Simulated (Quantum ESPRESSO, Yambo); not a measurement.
# GeH (chair-type functionalised monolayer): G0W0 with Yambo, start to end, part 2 of 3

Aim: the G0W0 gap of GeH (chair-type functionalised monolayer) on PBE, step by step.

Quantum ESPRESSO 7.5 and Yambo 5.3.0; PBE and many-body steps on it, plane waves. Known limits of the many-body steps: not at the basis limit; no spin-orbit coupling.

So far. Step 2 (Ground state): The gap is direct, at Γ. Step 3 (Bands along the symmetry lines): The gap is 1.009 eV, as in the run before at this level.

### 4. Empty states on the mesh, 6×6×1 mesh, 92 bands

Level of this step: DFT, PBE, plane waves, norm-conserving pseudopotentials (Quantum ESPRESSO).

The sums over transitions need many empty states on a uniform mesh; this step solves for them.

File pw.in:

```
&control
  calculation = 'nscf'
  prefix = 'x'
  outdir = 'o'
  pseudo_dir = 'pseudo'
/
&system
  ibrav = 0
  nat = 4
  ntyp = 2
  ecutwfc = 116.0
  nbnd = 92
  force_symmorphic = .true.
/
&electrons
  conv_thr = 1e-9
  electron_maxstep = 80
  diago_full_acc = .true.
  diago_thr_init = 5e-6
/
ATOMIC_SPECIES
  Ge 72.63 Ge.upf
  H 1.008 H.upf
CELL_PARAMETERS angstrom
  4.0708848537 0.0000000001 0.0000000000
  -2.0354424269 3.5254896992 0.0000000000
  0.0000000000 0.0000000000 17.0000000000
ATOMIC_POSITIONS crystal
  Ge 0.3333333333 0.6666666667 0.5216105840
  Ge 0.6666666667 0.3333333333 0.4783894160
  H 0.3333333333 0.6666666667 0.6128565588
  H 0.6666666667 0.3333333333 0.3871434412
K_POINTS automatic
  6 6 1 0 0 0
```

The run is started by

```console
$ OMP_NUM_THREADS=1 mpirun -n 8 pw.x -nk 4 -in pw.in > pw.out
```

What it wrote:

```text
[banner, memory and clock lines left out]
Program PWSCF v.7.5 starts

     Atomic positions and unit cell read from directory:
     o/x.save/

     Message from routine setup:
     using ibrav=0 with symmetry is DISCOURAGED, use correct ibrav instead

     bravais-lattice index     =            0
     lattice parameter (alat)  =       7.6929  a.u.
     unit-cell volume          =    1646.4699 (a.u.)^3
     number of atoms/cell      =            4
     number of atomic types    =            2
     number of electrons       =        46.00
     number of Kohn-Sham states=           92
     kinetic-energy cutoff     =     116.0000  Ry
     charge density cutoff     =     464.0000  Ry
     Exchange-correlation= PBE
                           (   1   4   3   4   0   0   0)

     celldm(1)=   7.692857  celldm(2)=   0.000000  celldm(3)=   0.000000
     celldm(4)=   0.000000  celldm(5)=   0.000000  celldm(6)=   0.000000

     crystal axes: (cart. coord. in units of alat)
               a(1) = (   1.000000   0.000000   0.000000 )
               a(2) = (  -0.500000   0.866025   0.000000 )
               a(3) = (   0.000000   0.000000   4.175996 )

     reciprocal axes: (cart. coord. in units 2 pi/alat)
               b(1) = (  1.000000  0.577350 -0.000000 )
               b(2) = ( -0.000000  1.154701  0.000000 )
               b(3) = (  0.000000 -0.000000  0.239464 )
     Pseudo is Norm-conserving + core correction, Zval = 22.0
     Generated using ONCVPSP code by D. R. Hamann
     Using radial grid of 1560 points,  6 beta functions with:
     Pseudo is Norm-conserving, Zval =  1.0
     Generated using ONCVPSP code by D. R. Hamann
     Using radial grid of 1166 points,  3 beta functions with:
     Ge               22.00    72.63000     Ge( 1.00)
     H                 1.00     1.00800     H ( 1.00)

     12 Sym. Ops., with inversion, found

   Cartesian axes

     site n.     atom                  positions (alat units)
         1        Ge     tau(   1) = (  -0.0000000   0.5773503   2.1782439  )
         2        Ge     tau(   2) = (   0.5000000   0.2886751   1.9977524  )
         3        H      tau(   3) = (  -0.0000000   0.5773503   2.5592867  )
         4        H      tau(   4) = (   0.5000000   0.2886751   1.6167096  )

     number of k points=     7
                       cart. coord. in units 2pi/alat
        k(    1) = (   0.0000000   0.0000000   0.0000000), wk =   0.0555556
        k(    2) = (  -0.0000000   0.1924501   0.0000000), wk =   0.3333333
        k(    3) = (  -0.0000000   0.3849002   0.0000000), wk =   0.3333333
        k(    4) = (   0.0000000  -0.5773503   0.0000000), wk =   0.1666667
        k(    5) = (   0.1666667   0.2886751   0.0000000), wk =   0.3333333
        k(    6) = (   0.1666667   0.4811252   0.0000000), wk =   0.6666667
        k(    7) = (   0.3333333   0.5773503   0.0000000), wk =   0.1111111

     Dense  grid:   277967 G-vectors     FFT dimensions: (  54,  54, 225)

     The potential is recalculated from file :
     o/x.save/charge-density

     Starting wfcs are   28 randomized atomic wfcs +   64 random wfcs

     Band Structure Calculation

     End of band structure calculation

          k = 0.0000 0.0000 0.0000 ( 34725 PWs)   bands (ev):

  -165.0924-165.0908-112.2398-112.2398-112.2310-112.2310-112.1932-112.1927
   -26.0877 -26.0877 -26.0219 -26.0219 -25.9950 -25.9469 -25.8568 -25.8568
   -25.8402 -25.8402 -13.1278  -8.2700  -4.5254  -2.0911  -2.0911  -1.0819
     1.7735   2.0456   2.0456   2.2589   3.2625   3.5817   5.2223   5.3784
[...]
23.8086  24.0396  24.0566  24.0616

          k =-0.0000 0.1925 0.0000 ( 34733 PWs)   bands (ev):

  -165.0923-165.0909-112.2399-112.2393-112.2315-112.2309-112.1931-112.1927
[...]
22.6392  23.0465  23.0983  23.8705

          k =-0.0000 0.3849 0.0000 ( 34745 PWs)   bands (ev):

  -165.0921-165.0911-112.2402-112.2383-112.2327-112.2306-112.1930-112.1927
[...]
20.2642  20.3884  20.7876  21.0256  21.2860  21.4056  21.4343  21.9127
    22.0525  22.2533  22.3111  22.4107  22.6276  22.6701  23.5140  23.7287
    23.8135  24.2506  24.5446  24.9983

          k = 0.0000-0.5774 0.0000 ( 34740 PWs)   bands (ev):

     [... further k-points ...]

     highest occupied, lowest unoccupied level (ev):    -2.0911   -1.0819

     XML data file, pseudopotentials, collected wavefunctions
```

It took 34 s on 8 MPI ranks of Arm Neoverse V2, shared host; peak memory 1.7 GiB.

Numbers from this step:

```yaml
gap: 1.009 eV
k_of_the_valence_top: 0, 0, 0
k_of_the_conduction_bottom: 0, 0, 0
least_direct_gap: 1.009 eV
k_points_computed: 7
lowest_point_of_the_top_converged_band_above_the_valence_top: 25.96 eV
```

On this mesh the gap is 1.009 eV.

### 5. Conversion and set-up

This step: Yambo 5.3.0; conversion and set-up on PBE, plane waves, norm-conserving pseudopotentials.

The states are converted to the many-body program's format and the q mesh is built.

The run is started by

```console
$ (cd o/x.save; p2y > p2y.log; mv SAVE ../..); yambo > setup.log
```

What it wrote:

```text
 Yambo, version 5.3.0

 [02] CORE Variables Setup
 =========================

  [02.01] Unit cells
  ==================

  Cell kind             :  HCP
  Atoms in the cell     :  Ge  H
  number of Ge atoms    :  2
  number of H  atoms    :  2

  List of atomic masses
  Mass of Ge    :  72.63000
  Mass of H     :  1.008000

  List of atomic coordinates    : [cc]
  Ge1       : -0.44763E-09   4.4415       16.757      order 1
  Ge2       :   3.84643   2.22074  15.36842  order 2
  H1       : -0.44763E-09   4.4415       19.688      order 3
  H2       :   3.84643   2.22074  12.43712  order 4

  Alat factors          :   7.69286   6.66221  32.12534 [a.u.]
  Direct lattice volume :   1646.47    [a.u.]
  Direct lattice vectors:  A[ 1 ]  A[ 2 ]  A[ 3 ]
   A[ 1 ]:   1.0000      0.28365E-10   0.0000      [iru]
    7.6929      0.18897E-09   0.0000      [cc]
   A[ 2 ]: -0.500000  1.000000  0.000000  [iru]
  -3.846429  6.662210  0.000000  [cc]
   A[ 3 ]:  0.000000  0.000000  1.000000  [iru]
    0.00000   0.00000  32.12534  [cc]

  Recip. lattice volume :  0.150656 [a.u.]
  Recip. lattice vectors:  B[ 1 ]  B[ 2 ]  B[ 3 ]
   B[ 1 ]:  1.000000  0.500000  0.000000  [iku]
   0.816756  0.471554 -0.000000  [cc]
   B[ 2 ]: -0.28365E-10   1.0000       0.0000      [iku]
  -0.23167E-10  0.94311       0.0000      [cc]
   B[ 3 ]:  0.000000  0.000000  1.000000  [iku]
   0.000000 -0.000000  0.195583  [cc]

  [02.02] Symmetries
  ==================

  Inversion symmetry    : yes
  Spatial inversion     : yes
  Inversion index       :   7
  K-space Time-reversal : no
  Magnetic symmetries   : no
  Group table correct   : yes
  Symmetries units      :  [cc]

   [S  1]:   1.0000      0.22324E-26   0.0000     -0.53371E-16   1.0000       0.0000       0.0000       0.0000       1.0000
   [S  2]:   1.0000      0.49129E-10   0.0000      0.28365E-10  -1.0000       0.0000       0.0000       0.0000      -1.0000
   [S  3]: -0.500000  0.866025  0.000000 -0.866025 -0.500000  0.000000  0.000000  0.000000  1.000000
[...]
[S 11]:  0.500000  0.866025  0.000000  0.866025 -0.500000  0.000000  0.000000  0.000000  1.000000
   [S 12]:  0.500000 -0.866025  0.000000 -0.866025 -0.500000  0.000000  0.000000  0.000000  1.000000

  [02.03] Reciprocal space
  ========================

  nG shells         :  11768
  nG charge         :  277967
  nG WFs            :   39839
  nC WFs            :   34773
  G-vecs. in first 80 shells:  [ Number ]
     1    3    5    7    9   15   27   29   41
    53   55   67   79   81   93   95  101  113
   125  137  149  151  163  175  181  193  205
[...]
787   811   823   835   837   849   861   885
  ...
  Shell energy in first 80 shells:  [ mHa ]
[...]
3648.48      3677.10      3691.55      3748.78      3801.64      4002.54      4021.67      4050.28      4079.05
[...]
K/Q-points units:
  rlu = crystal or reduced units; cc = cartesian coordinates; iku = interal k-units

  K [1]          [rlu]:  0.000000  0.000000  0.000000
         WF components:   34725
  K [2]          [rlu]: -0.15889E-26  0.16667       0.0000
         WF components:   34733
  K [3]          [rlu]: -0.31778E-26  0.33333       0.0000
         WF components:   34745
  K [4]          [rlu]:  0.46858E-26 -0.50000       0.0000
         WF components:   34740
  K [5]          [rlu]:  0.166667  0.166667  0.000000
         WF components:   34759
  K [6]          [rlu]:  0.166667  0.333333  0.000000
         WF components:   34750
  K [7]          [rlu]:  0.333333  0.333333  0.000000
         WF components:   34773

  [02.05] Energies & Occupations
  ==============================

  [X] === General ===
  [X] Electronic Temperature                        :  0.000000  0.000000 [eV K]
  [X] Bosonic    Temperature                        :  0.000000  0.000000 [eV K]
  [X] Finite Temperature mode                       : no
  [X] El. density                                   :  0.18854E+24 [cm-3]
  [X] Fermi Level                                   : -2.091056 [eV]

  [X] === Gaps and Widths ===
  [X] Conduction Band Min                           :  1.009180 [eV]
  [X] Valence Band Max                              :  0.000000 [eV]
  [X] Filled Bands                                  :  23
  [X] Empty Bands                                   :   24   92
  [X] Direct Gap                                    :  1.009180 [eV]
  [X] Direct Gap localized at k                     :  1
  [X] Indirect Gap                                  :  1.009180 [eV]
  [X] Indirect Gap between kpts                     :  1  1
  [X] Last valence band width                       :  3.002854 [eV]
  [X] 1st conduction band width                     :  3.376296 [eV]

  E @ K [1]:  [eV]
  -163.0013 -162.9997 -110.1487 -110.1487 -110.1399 -110.1399 -110.1021 -110.1016
[...]
occ @ K [1]
[...]
E @ K [2]:  [eV]
[...]
occ @ K [2]
[...]
E @ K [3]:  [eV]
[...]
occ @ K [3]
[...]
E @ K [4]:  [eV]
[...]
occ @ K [4]
[...]
E @ K [5]:  [eV]
[...]
occ @ K [5]
[...]
E @ K [6]:  [eV]
[...]
occ @ K [6]
[...]
E @ K [7]:  [eV]
[...]
occ @ K [7]
[...]
0.000000  0.000000  0.000000  0.000000  0.000000  0.000000  0.000000  0.000000
   0.000000  0.000000  0.000000  0.000000  0.000000  0.000000  0.000000  0.000000

 [03] Transferred momenta grid and indexing
 ==========================================

 IBZ Q-points                                      :   7
 BZ  Q-points                                      :   36

 K/Q-points units:
 rlu = crystal or reduced units; cc = cartesian coordinates; iku = interal k-units

 Q [1]          [rlu]:  0.000000  0.000000  0.000000
 Q [2]          [rlu]: -0.10271E-16  0.16667       0.0000
 Q [3]          [rlu]: -0.20543E-16  0.33333       0.0000
 Q [4]          [rlu]:  0.30814E-16 -0.50000       0.0000
 Q [5]          [rlu]:  0.166667  0.166667  0.000000
 Q [6]          [rlu]:  0.166667  0.333333  0.000000
 Q [7]          [rlu]:  0.333333  0.333333  0.000000

  [03.01] X indexes
  =================

   [03.01.01] Sigma indexes
   ========================

 [06] Game Over & Game summary
```

[end of part 2 of 3]

[Paths, hosts, dates, memory and timing lines, banners, echoed tables and standing remarks are left out of the program output.]

[Logs are printed without paths, hosts, clocks, repeated set-up lines and the standing remarks that a program may print on its own settings, such as how far it seeks lower states.]

[Runs of the session that timed out or met a known fault of the program may be left out.]

[Hosts, paths, dates, database ids (printed as entryN), source tags and the programs' standing remarks are cut or masked in the printed files.]
